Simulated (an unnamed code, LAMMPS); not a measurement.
# A ladder of settings on glassy 32SiO2-46B2O3-11MgO-11CaO (mol %) (137 atoms), part 3 of 3

Aim: see how far forces, energy, pressure and gap of glassy 32SiO2-46B2O3-11MgO-11CaO (mol %) (137 atoms) move when the settings change, and what each change costs. A setting counts as converged where the r.m.s. difference of forces stays under 1 % of the r.m.s. force.

unnamed code; Kohn-Sham DFT, PBE, PAW (set soft_2), plane waves.

The cell: 12 Si, 34 B, 4 Mg, 4 Ca and 83 O. The quench rate of 30 K/ps is many orders above laboratory rates. The starting topology of bonds comes from the classical model. Only the Γ point is sampled in the main run, in a cell whose shortest periodic width is 12 Å.

So far. Step 9 (Support functions low): Forces differ from the reference by 1.2 meV/Å r.m.s., 0.10 % of their size, well within a tolerance of 1 %; the energy by -5.2 meV/atom. It took 2.9 min and 12 cycles; the reference's time can't be set against it, since the two runs asked for unlike analyses. Step 10 (Changed: accuracy = "high" and scf.algorithm = …): Forces differ from the reference by 0.005 meV/Å r.m.s., 4.0e-4 % of their size, well within a tolerance of 1 %.

**11. What each setting buys**

Differences are against the plane-wave reference (Kohn-Sham DFT, PBE, PAW (set soft_2), plane waves), whose r.m.s. force component is 1.14 eV/Å. Energies are set beside the reference only for runs with its functional, potentials and electron count. The program adds a Pulay correction for the finite basis to its stress, so pressure follows the cutoff otherwise than in a code without one. Times are for 4 threads of Arm Neoverse V2, shared host. The reference's time includes grids, which some other runs skip.

```tsv
run	Δ force, r.m.s. (meV/Å)	share of r.m.s. force (%)	Δ energy (meV/atom)	Δ pressure (GPa)	Δ gap (eV)	cycles	time	host memory (GiB)
reference	-	-	-	-	-	11	39 s	2.4
k-mesh 2×2×2	2.00	0.176	-0.290	9.0e-4	8.0e-4	11	6 min	6.3
cutoff 600 eV	0.994	0.0872	-4.02	0.015	0.001	11	57 s	3.8
cutoff 350 eV	10.0	0.880	55.9	-0.029	-0.008	11	28 s	1.9
r2SCAN+rVV10 (500 eV)	105	9.23	-	-5.08	0.440	11	2.7 min	5.8
support functions medium	1.12	0.0982	-5.15	0.0149	0.001	14	3.2 min	4.6
support functions low	1.19	0.104	-5.15	0.0157	0.0018	12	2.9 min	4.5
accuracy = "high" and scf.algorithm = "density_mixing"	0.005	4.0e-4	0	0	0	13	40 s	2.6
```

**12. What the reference run shows**

The comparisons rest on this run, so its electronic structure is set out here.

Length of the force by element:

```tsv
element	coordination	atoms	mean length of the force (eV/Å)	spread	least	most
B	all	34	2.47	0.974	0.768	5.09
Ca	all	4	1.36	0.504	0.662	2.07
Mg	all	4	1.05	0.557	0.269	1.59
O	all	83	1.32	0.751	0.265	4.31
Si	all	12	2.44	1.20	0.909	4.98
```

Löwdin charges by element (they lack the spilled electrons, 0.055 e an atom on average):

```tsv
element	coordination	atoms	mean charge (e)	spread	least	most
B	all	34	0.618	0.044	0.542	0.705
Ca	all	4	1.81	0.0088	1.80	1.82
Mg	all	4	1.66	0.0045	1.66	1.67
O	all	83	-0.584	0.120	-0.845	-0.353
Si	all	12	1.76	0.0239	1.72	1.81
```

Density of states as counts of states in windows of 1 eV (from the Fermi level), total and the larger projections:

```tsv
from (eV)	to (eV)	total	O p	B p
-18	-17	5.1	0.1	0.7
-17	-16	4.8	0.1	0.8
-16	-13	0.0	0.0	0.0
-13	-12	5.2	3.5	0.2
-12	-11	21.0	14.5	1.3
-11	-10	21.6	15.1	2.0
-10	-9	35.7	25.3	4.7
-9	-8	46.5	32.9	8.4
-8	-7	26.3	19.0	4.8
-7	-6	41.1	31.7	5.7
-6	-5	63.0	52.4	5.2
-5	-4	75.3	67.5	3.2
-4	-3	79.7	74.6	1.9
-3	-2	53.7	51.2	0.9
-2	-1	19.1	18.0	0.6
-1	0	9.2	8.7	0.2
0	1	0.8	0.7	0.0
1	2	0.0	0.0	0.0
2	3	4.0	0.4	1.3
3	4	20.3	2.5	8.0
4	5	50.8	5.7	16.1
```

With fixed occupations the program's Fermi level is the highest filled level; weight inside the gap is the broadening of levels at its edges.

Between -26 and -18 eV lie 180 more states.

The stored curve holds about 688 of the 728 electrons; the rest, give or take the few that broadening carries across the Fermi level, lie in deeper levels below its range.

The levels nearest the highest filled one (over half full), pooled over k-points and spins:

```tsv
level less the highest filled one (eV)	occupation
-1.16	2
-0.809	2
-0.722	2
-0.69	2
-0.624	2
0	2
2.66	0
2.84	0
3.29	0
3.31	0
3.46	0
3.49	0
```

Electrostatic potential energy in the bc plane at fractional x = 0.204, with atoms of Si and B and Mg and Ca and O within 0.2 Å of it. With pseudopotentials it is smooth inside the atoms' cores, unlike the true potential.

Values in eV, 13 rows by 16 columns, each cell a mean:
```
  9   9   9   9  10   9   9   9   6  -9 -15   2   8 -10 -24   4
 10  10  10  10  10  10  10   9   8 -15 -19   5   8  -4 -15   7
 10  10  10   9   9   9   9   9   9  -6 -12   4   8  10  10  10
  7   6   9   9   8   7   7   8   8   7   1 -22  -9   8  10   9
-19 -14   6   7  -1 -10  -1   5   7   8   5 -21 -24  -7  -9 -14
 -9 -15  -8   4 -21 -42 -18   4   7   8   7  -3 -39 -37 -22 -23
  8  -5 -13   3  -4 -15  -2   6   8   8   7   2 -11  -9   5   8
  8   2 -18 -15 -11   6   8   7   7   7   3  -7  -3   5   8   8
-14 -29  -1   0  -3   8   8   2  -2   4  -5 -40 -26   4   4  -5
-21   0   9  10   9   9   8  -2  -9   5   4  -6  -1   5  -4 -36
  5   9  10  10   8   7   8   8   7   8   8   8   9  10   8   1
 10  10   9   9   5  -8   4   8   9   5  -4   8   9   9   9  10
  9   9   8   9   4 -21   2   8   8  -3 -18   5   9   8   6   8
```
Columns run along b (11.7 Å; values clipped at the 3rd and 97th percentile), rows up along c (11.7 Å). Atoms in or near the plane, at fractional coordinates: Si at (0.80, 0.57), B at (0.98, 0.27), Mg at (0.73, 0.34), Ca at (0.33, 0.56), O at (0.73, 0.68), O at (0.93, 0.60), O at (0.88, 0.92).

Valence density in the bc plane at fractional x = 0.204, with atoms of Si and B and Mg and Ca and O within 0.2 Å of it. It is the smooth field of the valence electrons, not physical close to the nuclei.

Ten steps, logarithmic in the rise over the least value, from '0' (0 e/Å³) to '9' (21 e/Å³), each cell a mean:
```
000000000011100000112221001245421
000000000000000000122211001477631
000000000000000000245531001366520
000000000000000000257641000122210
000000000000000000245531000000000
012210000000000000012222221000000
123320000000000000001235652100000
122210000000000000000246763111221
322210000133210000000125553224564
323332101466530000000012221135776
223554212567631000000001110124554
013565211355420000000001121111211
001343211121100111000000111100000
001222334321001222100000110000000
133332345531001232100014531000000
356642234421001122100048972122212
456531111100001123211137862234332
333210000000001233311111111233332
211000000000001122211000000112222
100000000000000011000000000000111
000000000112110000011110000000000
000000001244320000124431000000000
110000001356531000135542000000000
110000001244320000124432000011111
```
Columns run along b (11.7 Å), rows up along c (11.7 Å). Atoms in or near the plane, at fractional coordinates: Si at (0.80, 0.57), B at (0.98, 0.27), Mg at (0.73, 0.34), Ca at (0.33, 0.56), O at (0.73, 0.68), O at (0.93, 0.60), O at (0.88, 0.92).

Mean Löwdin charges: B +0.62, Ca +1.81, Mg +1.66, O -0.58, Si +1.76 e (they miss 1.0 % of the electrons, so they add up to more than the cell's charge). The largest share in the top eV of filled states is O p (97 % of the projected weight), and in the lowest eV of empty states B p (49 % of the projected weight).

**13. Distances and neighbours**

Bonds and neighbours are counted at the geometry of the runs.

Density 2.36 g/cm³, 11.78 Å³ an atom.

Pair distribution functions g(r), in bins of 0.2 Å:

```tsv
r (Å)	total	O-O	O-B	O-Si	O-Ca	O-Mg	B-B
1.30	1.92	0.00	6.40	0.00	0.00	0.00	0.00
1.50	1.85	0.00	5.79	1.04	0.00	0.00	0.00
1.70	1.19	0.00	0.25	10.47	0.00	0.00	0.00
1.90	0.11	0.00	0.00	0.00	0.00	3.03	0.00
2.10	0.14	0.00	0.00	0.00	0.00	4.00	0.00
2.30	0.69	1.50	0.04	0.00	2.51	1.14	0.00
2.50	1.38	2.98	0.15	0.00	3.84	0.62	1.03
2.70	1.06	1.66	0.18	0.00	1.07	0.54	2.60
2.90	0.85	0.60	0.38	0.37	1.41	0.69	0.97
3.10	0.80	0.96	0.70	0.55	0.60	0.19	0.22
3.30	1.03	0.87	1.57	0.89	1.05	0.53	0.40
3.50	1.10	0.79	1.48	1.75	0.00	0.96	1.00
3.70	1.22	0.75	1.85	1.46	0.57	1.26	0.90
3.90	1.19	0.82	1.57	2.10	0.26	1.68	1.02
4.10	1.09	0.81	1.16	1.46	1.60	2.19	1.72
4.30	0.90	0.92	0.80	0.84	1.46	0.63	1.38
4.50	1.02	1.33	0.76	0.51	2.00	0.86	0.82
4.70	1.08	1.42	0.78	0.73	0.88	0.97	1.52
4.90	0.92	1.10	0.79	0.54	0.89	0.32	1.06
5.10	1.00	1.16	0.82	1.00	0.82	0.89	0.81
5.30	0.96	0.90	0.98	0.85	0.90	1.11	1.07
5.50	0.91	0.89	1.04	0.85	0.57	1.02	0.63
5.70	0.95	0.74	1.14	1.35	0.83	1.07	0.72
```

Local excerpt of 10 atoms (numbers count through the whole input) about B41, which bears the longest force; x, y, z are measured from there.

```tsv
atom	x	y	z	distance (Å)	Löwdin charge (e)	Fx	Fy	Fz (eV/Å)
B41	0.00	0.00	0.00	0.00	0.58	-5.02	-0.38	-0.78
O105	0.63	-0.71	1.00	1.38	-0.61	1.64	0.55	0.51
O91	-1.32	-0.15	-0.44	1.40	-0.76	2.43	0.72	0.67
O130	0.79	1.05	-0.52	1.41	-0.46	1.84	-0.26	-0.25
B27	0.89	1.87	-1.61	2.62	0.64	-0.97	1.82	-0.83
Si8	0.83	-2.04	1.95	2.94	1.80	-1.27	-0.93	-1.81
Ca54	2.97	-0.05	-0.59	3.03	1.82	1.35	-0.58	1.45
O113	0.97	-1.41	-2.55	3.07	-0.44	-1.35	1.21	-0.22
O61	-2.49	-0.34	1.91	3.16	-0.50	-0.01	-0.57	-0.37
Mg50	-3.20	0.58	0.11	3.25	1.67	0.19	-0.38	-0.66
```

**14. Results**

```yaml
free_energy_per_atom: -548.2654 eV/atom
pressure: -3.275 GPa
r_m_s_force_component: 1.139 eV/Å
spacing_of_highest_filled_and_lowest_empty_level: 2.663 eV
wall_time_of_the_8_dft_runs: 18 min
```

In words: Tightening the reference moves its forces by 0.087 % with a cutoff of 600 eV and 0.18 % with the k-mesh 2×2×2, within the tolerance. Of the other numerical variants, accuracy = "high" and scf.algorithm = "density_mixing" (4.0e-4 %), support functions medium (0.098 %), support functions low (0.10 %) and cutoff 350 eV (0.88 %) stay within 1 % of the reference. The change to r2SCAN+rVV10 (500 eV) moves the forces by 105 meV/Å r.m.s. (9.2 %). At 137 atoms the fastest of the runs at a preset level, support functions low, takes roughly 4.4 times the time of plane waves (whose run also made extra analyses, so the like-for-like ratio is larger), in 12 SCF cycles against 11. Differences between support functions and plane waves include what basis error the plane-wave run still has.

The highest filled and lowest empty levels differ by 2.66 eV (at Γ alone); a semilocal functional tends to put such gaps too low. In a disordered cell it changes from sample to sample, and tail or defect levels can set it.

What to keep in mind: The force components of 1.1 eV/Å r.m.s. hold both thermal displacement and the mismatch between the potential that made the cell and DFT. The stress is far from hydrostatic: its diagonal is -5.6, -2.3, -2.0 GPa, compression counted positive. The pressure of -3.3 GPa is that of one thermal frame, in which the classical model's bond lengths enter as well as the volume, without the kinetic term.

[Logs are printed without paths, hosts, clocks, repeated set-up lines and the standing remarks that a program may print on its own settings, such as how far it seeks lower states.]

[Hosts, paths, dates, database ids (printed as entryN), source tags and the programs' standing remarks are cut or masked in the printed files.]
